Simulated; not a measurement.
# The stack of 2H-MoS2 under honeycomb GeC, shifted by two thirds of the diagonal between two gates, part 4 of 4

Wanted: Fermi level and gate voltage of the stack of 2H-MoS2 under honeycomb GeC, shifted by two thirds of the diagonal as it is charged.

Plane-wave DFT, PBE-D3(BJ), built-in PAW (the session's first sound run).

So far. Step 10 (Gated layer, added electrons -6×10¹³ per cm²): Against the uncharged case this takes -2.61 V.

## 13. Relaxing the charged layer, added electrons -2×10¹³ per cm²

input.yaml reads:

```yaml
crystal:
  lattice:
    - [3.1967458532, 0.0, 0.0]
    - [-1.5983729266, 2.7684631183, 0.0]
    - [0.0, 0.0, 43.072335806]
  atoms:
    - { symbol: S, position: [0.3333333333, 0.6666666667, 0.4225449969] }
    - { symbol: Mo, position: [0.0, 0.0, 0.4586008831] }
    - { symbol: S, position: [0.3333333333, 0.6666666667, 0.4946567859] }
    - { symbol: C, position: [0.3333333333, 0.6666666667, 0.5774550031] }
    - { symbol: Ge, position: [0.0, 0.0, 0.5770235332] }
  periodic: [true, true, false]
  symmetry: { detect: true }
total_charge: 0.0177
kpoints:
  mp_grid: { grid: [18, 18, 1] }
hamiltonian:
  xc: pbe
  dispersion: d3bj
scf:
  occupations: { method: fermi_dirac, width: 0.05 }
  convergence: { dr2_threshold: 1.0e-09 }
relax:
  f_tol: 0.003
  max_steps: 50
  constraints: [{ site: 2, fix: z }]
external_charges:
  - { charge: 0, barrier: 10, axis: 3, height: 27.872, sigma: 0.25 }
  - { charge: -0.00885, axis: 3, height: 29.372, sigma: 0.42 }
  - { charge: 0, barrier: 10, axis: 3, height: 15.2, sigma: 0.25 }
  - { charge: -0.00885, axis: 3, height: 13.7, sigma: 0.42 }
output:
  write_potential: true
  write_density: true
  volumetric_format: npy
```

Command:

```
$ dft run input.yaml --threads 4 --pin off --max-ram 12288MiB --backend cpu --events-out ev --progress --plain --runs-dir out
```

Numbers of over 12 decimals in the logs are rounded to 6 here.

The log of the run:

```text
[...]
Crystal: 5 atoms, lattice volume = 381.193 Å³
Basis set: ecut = 420 eV, 7559 PW (Γ), exchange–correlation on 48×48×576 points (8 copies of the dense FFT grid, shifted against one another)
Bands: 27, of which v1, the nominal top of the filled ones, is band 22 counted from 1 (21 counted from 0)
Symmetry: 6 space group operations
[...]
k-points: 37 of 324 (time reversal used)
[...]
SCF iter   1: F=—  HF=-11312.017540 eV  |F-HF|=—  |Δ(HF+E_count)|=         —  Δρ=5.17e-2  dr2=1.55e1  ethr=3.10e-3  ⟨swp⟩=16.9  Hψ=8909  notcnv=0
[...]
SCF iter  19: F=-11308.219920 eV  HF=-11308.219920 eV  |F-HF|=1.11e-8  |Δ(HF+E_count)|=   9.93e-9  Δρ=2.92e-7  dr2=2.93e-10  ethr=2.27e-12  ⟨swp⟩=12.1  Hψ=10322  notcnv=0
SCF 1 converged in 19 iterations: F = -11308.219920 eV  dr2 = 2.93e-10
[...]
relax step   1: F+E_penalty+E_count = -11308.21991973 eV  Δ(F+E_penalty+E_count) = +0.000e0 eV  max|allowed force component| = 3.022e-2 eV/Å  Δτ_max = 0.0000 Å  (19 SCF iters, accepted)
[...]
SCF iter  13: F=-11308.217690 eV  HF=-11308.217690 eV  |F-HF|=3.49e-9  |Δ(HF+E_count)|=   7.99e-9  Δρ=1.31e-7  dr2=9.41e-11  ethr=2.27e-12  ⟨swp⟩=13.6  Hψ=8893  notcnv=0
SCF 2 converged in 13 iterations: F = -11308.217690 eV  dr2 = 9.41e-11
relax step   2: F+E_penalty+E_count = -11308.21768965 eV  Δ(F+E_penalty+E_count) = +2.230e-3 eV  max|allowed force component| = 3.700e-2 eV/Å  Δτ_max = 0.1660 Å  (13 SCF iters, rejected (line search))
SCF iter   1: F=—  HF=-11308.251606 eV  |F-HF|=—  |Δ(HF+E_count)|=         —  Δρ=4.95e-3  dr2=1.12e-1  ethr=2.44e-3  ⟨swp⟩=5.2  Hψ=2944  notcnv=0  defer=20
[...]
SCF iter  12: F=-11308.220977 eV  HF=-11308.220977 eV  |F-HF|=9.62e-9  |Δ(HF+E_count)|=   1.77e-8  Δρ=2.97e-7  dr2=2.90e-10  ethr=2.27e-12  ⟨swp⟩=15.2  Hψ=10009  notcnv=0
SCF 3 converged in 12 iterations: F = -11308.220977 eV  dr2 = 2.90e-10
relax step   3: F+E_penalty+E_count = -11308.22097675 eV  Δ(F+E_penalty+E_count) = -1.057e-3 eV  max|allowed force component| = 2.898e-3 eV/Å  Δτ_max = 0.0565 Å  (12 SCF iters, accepted)
SCF iter   1: F=—  HF=-11308.221099 eV  |F-HF|=—  |Δ(HF+E_count)|=         —  Δρ=3.20e-4  dr2=4.47e-4  ethr=1.05e-5  ⟨swp⟩=2.6  Hψ=2189  notcnv=0  defer=31
[...]
SCF iter  10: F=-11308.220989 eV  HF=-11308.220989 eV  |F-HF|=2.10e-9  |Δ(HF+E_count)|=   2.12e-9  Δρ=1.67e-7  dr2=1.56e-10  ethr=2.27e-12  ⟨swp⟩=12.0  Hψ=7807  notcnv=0
SCF 4 converged in 10 iterations: F = -11308.220989 eV  dr2 = 1.56e-10
relax step   4: F+E_penalty+E_count = -11308.22098940 eV  Δ(F+E_penalty+E_count) = -1.266e-5 eV  max|allowed force component| = 5.980e-4 eV/Å  Δτ_max = 0.0073 Å  (10 SCF iters, accepted)
[...]
SCF converged after 10 iterations
Free energy (F): -11308.220989 eV
[...]
Internal energy: -11308.219094 eV  (E = F + TS)
E sigma→0 (E₀):  -11308.220041 eV
Entropy (-TS):   -0.001896 eV (-0.379 meV/atom)
Fermi energy:    -5.663581 eV
[...]
--- Forces (eV/Å), atoms and charges each counted from 1 ---
  atom   1  S      0.00000000     0.00000000     0.00059800
  atom   2  Mo     0.00000000     0.00000000    -0.00027578
  atom   3  S      0.00000000     0.00000000    -0.01425572
  atom   4  C      0.00000000    -0.00000000     0.00011567
  atom   5  Ge     0.00000000     0.00000000     0.00012394
  external charge   1     0.00000000     0.00000000     0.03158325
  external charge   2     0.00000000     0.00000000    -0.00080142
  external charge   3     0.00000000     0.00000000    -0.01789630
  external charge   4     0.00000000     0.00000000     0.00080108
  max |Σ_I F_I| component, the external charges' with the atoms': 7.27e-6 eV/Å
--- Band table (eV; the first three rows and the last of 37) ---
  k-point 0: bands = [... 18 lower, -7.8010, -6.6854, -6.6854, -6.1425, -3.5376, -3.5376, -3.2632, -3.2632, ... 1 higher]
  k-point 1: bands = [... 18 lower, -7.4802, -7.0044, -6.7753, -6.1683, -3.6067, -3.4560, -3.3925, -3.3149, ... 1 higher]
  k-point 2: bands = [... 18 lower, -7.7996, -7.2709, -7.0191, -6.2662, -3.7272, -3.6638, -3.4611, -3.2322, ... 1 higher]
  k-point 36: bands = [... 18 lower, -9.1223, -8.4024, -6.2932, -5.6291, -4.6669, -3.4885, -3.1966, -2.7188, ... 1 higher]
--- Relaxed structure (4 steps of the walk, 3 accepted, 0 SCFs on fresh bases) ---
  F+E_penalty+E_count = -11308.22098940 eV   max|allowed force component| = 5.980e-4 eV/Å
  cell:  # Å, volume = 381.1933 Å³
    - [3.196746, 0.0, 0.0]
    - [-1.598373, 2.768463, 0.0]
    - [0.0, 0.0, 43.072335806]
  atoms:
    - { symbol: S, position: [0.333333, 0.666667, 0.422579] }
    - { symbol: Mo, position: [0, -3.330669074069342e-17, 0.458629] }
    - { symbol: S, position: [0.333333, 0.666667, 0.4946567859] }
    - { symbol: C, position: [0.333333, 0.666667, 0.576085] }
    - { symbol: Ge, position: [0, -3.330669074069337e-17, 0.575544] }
```

Wall time 55 s (4 threads of Arm Neoverse V1, shared host); peak memory 0.85 GiB.

The steps of the relaxation:

| step | energy less that of the first step (eV) | largest force component (eV/Å) |
| --- | --- | --- |
| 1 | 0.0000 | 0.0302 |
| 2 | 0.0022 | 0.0370 |
| 3 | -0.0011 | 0.0029 |
| 4 | -0.0011 | 0.0006 |

Relaxation step 2 was tried and not accepted.

Forces are held to the 6 operations that the run works with; a distortion that breaks them can't arise in this run.

The atoms that moved most (Å):

| atom | dx | dy | dz | length |
| --- | --- | --- | --- | --- |
| Ge5 | 0.000 | 0.000 | -0.064 | 0.064 |
| C4 | 0.000 | 0.000 | -0.059 | 0.059 |

Final coordinates:

```cif
data_structure
_symmetry_space_group_name_H-M 'P 1'
_symmetry_Int_Tables_number 1
_cell_length_a 3.1967
_cell_length_b 3.1967
_cell_length_c 43.0723
_cell_angle_alpha 90.000
_cell_angle_beta 90.000
_cell_angle_gamma 120.000
_cell_volume 381.19
loop_
_atom_site_label
_atom_site_type_symbol
_atom_site_fract_x
_atom_site_fract_y
_atom_site_fract_z
_atom_site_occupancy
S1 S 0.33333 0.66667 0.42258 1
Mo2 Mo 0.00000 0.00000 0.45863 1
S3 S 0.33333 0.66667 0.49466 1
C4 C 0.33333 0.66667 0.57609 1
Ge5 Ge 0.00000 0.00000 0.57554 1
```

Numbers from this step:

```
energy at zero smearing                                                             : -11308.2200 eV
potential beyond the upper barrier and gate, less the barrier, from the Fermi level : 5.377 eV
```

The relaxation took 4 steps and lowered the energy by 0.0011 eV; the largest force on the free atoms ends at 6.0e-4 eV/Å.

## 14. Varying the input: magnetization = {"spin_polarized": true}

This step: plane-wave DFT, PBE-D3(BJ), built-in PAW, but for the change named below.

A run with a changed input: it repeats the earlier run at 1 × 10¹³ added electrons per cm² with magnetization to spin_polarized: true.

input.yaml reads:

```yaml
crystal:
  lattice:
    - [3.1967458532, 0.0, 0.0]
    - [-1.5983729266, 2.7684631183, 0.0]
    - [0.0, 0.0, 43.072335806]
  atoms:
    - { symbol: S, position: [0.3333333333, 0.6666666667, 0.4225449969], spin: -4.0 }
    - { symbol: Mo, position: [0.0, 0.0, 0.4586008831], spin: 1.0 }
    - { symbol: S, position: [0.3333333333, 0.6666666667, 0.4946567859], spin: 2.0 }
    - { symbol: C, position: [0.3333333333, 0.6666666667, 0.5774550031], spin: -0.5 }
    - { symbol: Ge, position: [0.0, 0.0, 0.5770235332], spin: -4.0 }
  periodic: [true, true, false]
  symmetry: { detect: true }
total_charge: -0.00885
kpoints:
  mp_grid: { grid: [90, 90, 1] }
  band_path:
    path: [[0, 0, 0], [0.5, 0, 0], [0.33333333, 0.33333333, 0], [0, 0, 0]]
    npoints: 16
hamiltonian:
  xc: pbe
  dispersion: d3bj
scf:
  occupations: { method: fermi_dirac, width: 0.02585 }
  convergence: { dr2_threshold: 1.0e-10 }
output:
  forces: true
  eigenvalues: true
  write_potential: true
  write_density: true
  volumetric_format: npy
external_charges:
  - { charge: 0, barrier: 10, axis: 3, height: 27.872, sigma: 0.25 }
  - { charge: 0.004425, axis: 3, height: 29.372, sigma: 0.42 }
  - { charge: 0, barrier: 10, axis: 3, height: 15.2, sigma: 0.25 }
  - { charge: 0.004425, axis: 3, height: 13.7, sigma: 0.42 }
magnetization:
  spin_polarized: true
```

The log of the run:

```text
Warning: where an SCF of this run starts from atoms to list the orders of its open shells, S (site 0, from 0) starts with -2.00 μB on its 3p shell, in the place of the -4.00 μB that the deck gives it: its open shells can hold no more by Hund's first rule. To start from spheres of the given moment, type scf.initial_density.shell_occupations: []
[...]
Crystal: 5 atoms, lattice volume = 381.193 Å³
Basis set: ecut = 420 eV, 7559 PW (Γ), exchange–correlation on 48×48×576 points (8 copies of the dense FFT grid, shifted against one another)
Bands: 34, of which v1, the nominal top of the filled ones, is band 22 counted from 1 (21 counted from 0)
Symmetry: 6 space group operations
[...]
k-points: 721 of 8100 (time reversal used)
[...]
Starting moments: Σ|m| = 11.5 μB on 5 of 5 sites
[...]
SCF iter   1: F=—  HF=-11301.750410 eV  |F-HF|=—  |Δ(HF+E_count)|=         —  Δρ=3.26e-2 (↑3.26e-2 ↓2.49e-2)  dr2=5.11e0  dr2_m=2.04e0  M=-0.009 μB ∫|m|=0.452 μB  β_m=0.30  ethr=3.10e-3  ⟨swp⟩=19.6  Hψ=502571  notcnv=0  defer=10
[...]
SCF iter   2: F=—  HF=-11304.675479 eV  |F-HF|=—  |Δ(HF+E_count)|=    2.93e0  Δρ=2.29e-2 (↑2.29e-2 ↓1.78e-2)  dr2=2.62e0  dr2_m=1.02e0  M=0.005 μB ∫|m|=0.352 μB  β_m=0.65  ethr=3.10e-3  ⟨swp⟩=3.2  Hψ=104937  notcnv=0  defer=8476
[...]
spin=Collinear: LDOS preconditioning applied to the charge; magnetization (m = ρ↑ − ρ↓) channel mixes plain (no charge-response kernel on spin).
SCF iter   3: F=—  HF=-11308.317962 eV  |F-HF|=—  |Δ(HF+E_count)|=    3.64e0  Δρ=2.98e-3 (↑2.98e-3 ↓2.19e-3)  dr2=1.45e-1  dr2_m=3.48e-3  M=0.002 μB ∫|m|=0.062 μB  β_m=0.65  ethr=3.10e-3  ⟨swp⟩=4.2  Hψ=116845  notcnv=0  defer=8815
[...]
SCF iter  18: F=-11308.347247 eV  HF=-11308.347247 eV  |F-HF|=1.46e-10  |Δ(HF+E_count)|=  5.28e-11  Δρ=1.69e-8 (↑1.69e-8 ↓1.59e-8)  dr2=1.86e-11  dr2_m=4.67e-13  M=-0.000 μB ∫|m|=0.000 μB  ethr=1.00e-12  ⟨swp⟩=24.3  Hψ=479793  notcnv=0
SCF 1 converged in 18 iterations: F = -11308.347247 eV  dr2 = 1.86e-11
[...]
WARN: the starting moments were not kept: the SCF closed with an absolute magnetisation of 1.2e-6 μB, where they sum to 11.5 μB in size (5 sites). That is at most 0.1 of that sum. Measured as dr2_m measures the in/out step, that magnetisation stands 1.8e-13 eV from none, at or under the dr2_threshold of 1.0e-10 eV: it is no larger than a step whose dr2_m would equal this threshold. The system may hold no moment; this [...]
[...]
SCF converged after 18 iterations
the last check of whether an eigenvalue changes by more than its tolerance under the output density was not made (no_room)
Magnetization: -0.0000 μB (22.0044 up, 22.0044 down)
Absolute magnetization: 0.0000 μB (∫|ρ↑−ρ↓|, with the PAW one-centre terms)
[...]
Per-site moments (μB) at R_I (Å): [(1.961664472592342e-7, 0.994992), (-1.7614488814570016e-7, 0.994992), (-2.511457353643547e-8, 0.994992), (2.3354365673129165e-7, 0.761366), (-6.254070811963913e-8, 0.761366)]
Free energy (F): -11308.347247 eV
[...]
Internal energy: -11308.346780 eV  (E = F + TS)
E sigma→0 (E₀):  -11308.347013 eV
Entropy (-TS):   -0.000468 eV (-0.094 meV/atom)
Fermi energy:    -3.756562 eV
[...]
--- Forces (eV/Å), atoms and charges each counted from 1 ---
  atom   1  S     -0.00000000     0.00000000     0.03138382
  atom   2  Mo     0.00000000     0.00000000     0.00560485
  atom   3  S      0.00000000     0.00000000    -0.01994491
  atom   4  C      0.00000000    -0.00000000     0.01874230
  atom   5  Ge    -0.00000000     0.00000000    -0.05736432
  external charge   1     0.00000000     0.00000000     0.04154712
  external charge   2     0.00000000     0.00000000    -0.00019968
  external charge   3     0.00000000     0.00000000    -0.01996785
  external charge   4     0.00000000     0.00000000     0.00019995
  max |Σ_I F_I| component, the external charges' with the atoms': 1.28e-6 eV/Å
--- Band table (eV; the first three rows and the last of 1442) ---
  k-point 0 ↑: bands = [... 18 lower, -6.9267, -5.6871, -5.6871, -5.2703, -2.6491, -2.6491, -2.3805, -2.3805, ... 8 higher]
  k-point 1 ↑: bands = [... 18 lower, -6.8650, -5.7006, -5.6908, -5.2712, -2.6522, -2.6457, -2.3862, -2.3826, ... 8 higher]
  k-point 2 ↑: bands = [... 18 lower, -6.7963, -5.7409, -5.7018, -5.2739, -2.6614, -2.6355, -2.4032, -2.3891, ... 8 higher]
  k-point 720 ↓: bands = [... 18 lower, -8.2373, -7.5196, -5.4027, -4.6506, -3.7716, -2.5215, -2.3114, -1.8381, ... 8 higher]
```

Run time: 18 min. Hardware: 4 threads; peak memory 11 GiB; 68 min of CPU time.

Numbers from this step:

```yaml
energy_at_zero_smearing: -11308.3470 eV
potential_beyond_the_upper_barrier_and_gate_less_the_barrier_from_the_fermi_level: 3.550 eV
```

Deep bands are left out, so band numbers here count from the lowest band kept and differ from the log's. Electronic bands along the path, in eV, zero at the Fermi level; # counts the bands kept:

| point | up #10 | up #11 | up #12 | up #13 | down #10 | down #11 | down #12 | down #13 |
| --- | --- | --- | --- | --- | --- | --- | --- | --- |
| Γ | -1.51 | 1.11 | 1.11 | 1.38 | -1.51 | 1.11 | 1.11 | 1.38 |
| halfway | -2.29 | 0.59 | 0.72 | 1.26 | -2.29 | 0.59 | 0.72 | 1.26 |
| M | -1.58 | 0.58 | 1.03 | 1.47 | -1.58 | 0.58 | 1.03 | 1.47 |
| halfway | -1.34 | 0.46 | 1.32 | 1.50 | -1.34 | 0.46 | 1.32 | 1.50 |
| K | -0.89 | -0.02 | 1.24 | 1.45 | -0.89 | -0.02 | 1.24 | 1.45 |
| halfway | -2.38 | 0.35 | 0.85 | 1.03 | -2.38 | 0.35 | 0.85 | 1.03 |
| Γ | -1.51 | 1.11 | 1.11 | 1.38 | -1.51 | 1.11 | 1.11 | 1.38 |

Force by atom:

| atom | x (eV/Å) | y (eV/Å) | z (eV/Å) | size |
| --- | --- | --- | --- | --- |
| S1 | 0.0000 | 0.0000 | 0.0314 | 0.0314 |
| Mo2 | 0.0000 | 0.0000 | 0.0056 | 0.0056 |
| S3 | 0.0000 | 0.0000 | -0.0199 | 0.0199 |
| C4 | 0.0000 | 0.0000 | 0.0187 | 0.0187 |
| Ge5 | 0.0000 | 0.0000 | -0.0574 | 0.0574 |

| quantity | this run | earlier run | difference |
| --- | --- | --- | --- |
| potential beyond the upper barrier and gate, less the barrier, from the Fermi level (eV) | 3.550 | 3.550 | 0 |

Nothing in the table moves by 0.01 in its unit.

## 15. A changed input

This step: plane-wave DFT, PBE-D3(BJ), built-in PAW.

An input spoilt on purpose, to show how the run answers: it repeats the earlier run at 1 × 10¹³ added electrons per cm² with crystal.atoms[0].symbol from S to s, and scf.max_iter set to 75.

input.yaml, the sections that differ from step 14:

```yaml
crystal:
  lattice:
    - [3.1967458532, 0.0, 0.0]
    - [-1.5983729266, 2.7684631183, 0.0]
    - [0.0, 0.0, 43.072335806]
  atoms:
    - { symbol: s, position: [0.3333333333, 0.6666666667, 0.4225449969] }
    - { symbol: Mo, position: [0.0, 0.0, 0.4586008831] }
    - { symbol: S, position: [0.3333333333, 0.6666666667, 0.4946567859] }
    - { symbol: C, position: [0.3333333333, 0.6666666667, 0.5774550031] }
    - { symbol: Ge, position: [0.0, 0.0, 0.5770235332] }
  periodic: [true, true, false]
  symmetry: { detect: true }
scf:
  occupations: { method: fermi_dirac, width: 0.02585 }
  convergence: { dr2_threshold: 1.0e-10 }
  max_iter: 75
# total_charge, kpoints, hamiltonian, output, external_charges: as in step 14
# magnetization: removed
```

The log of the run:

```text
Error: YAML parse error: error: line 7 column 17: `s` is not an element symbol (H … Og, case-exact)
 --> <input>:7:17
  |
5 |     - [0.0, 0.0, 43.072335806]
6 |   atoms:
7 |     - { symbol: s, position: [0.3333333333, 0.6666666667, 0.4225449969] }
  |                 ^ `s` is not an element symbol (H … Og, case-exact)
8 |     - { symbol: Mo, position: [0.0, 0.0, 0.4586008831] }
9 |     - { symbol: S, position: [0.3333333333, 0.6666666667, 0.4946567859] }
  |
```

The job ended after 0.02 s (4 threads; peak memory 0.02 GiB).

The program refused the input before any cycle.

The program's message: “Error: YAML parse error: error: line 7 column 17: `s` is not an element symbol (H … Og, case-exact)”

The fault put into the input: an unknown element.

## 16. Outcome

| Property | Result |
| --- | --- |
| gap with uncharged gates | 0.782 eV |
| gate voltage at 6×10¹³ holes per cm² | -2.61 V |
| gate voltage at 11×10¹³ electrons per cm² | +4.47 V |
| total capacitance near 9×10¹³ electrons per cm² | 4.49 µF/cm² |

In words: Putting 11×10¹³ electrons per cm² on the layer takes +4.47 V on the gates; how far the Fermi level moves against the bands is taken for single layers without spin and with an even electron count alone. Between the first holes and the first electrons the voltage runs over 1.90 V: the drop across the plates for that charge, plus the way of the Fermi level through the region of the 0.78 eV gap. The zero of the voltage lies where the smearing puts the uncharged Fermi level. Plates 4.5 Å apart on both sides would give 3.94 µF/cm² in vacuum; the computed total runs from 2.1 to 4.49 µF/cm². A value over that of the plates means that the screening charge has its centre outside the outer atoms; a low density of states works the other way. Few carriers sample few k-points, so the slopes at the lowest densities depend on the mesh and on the temperature. The gates are charged sheets behind model barriers, not atoms. Spin-orbit coupling is left out, which matters for the bands of elements this heavy.

[Logs are printed without paths, hosts, clocks, repeated set-up lines and the standing remarks that a program may print on its own settings, such as how far it seeks lower states.]

[Hosts, paths, dates, database ids (printed as entryN), source tags and the programs' standing remarks are cut or masked in the printed files.]

[Maps of the electrostatic potential energy from the program leave out the sawtooth potential of an applied field or a dipole correction, so their vacuum need not be flat; planar profiles and work functions include it.]
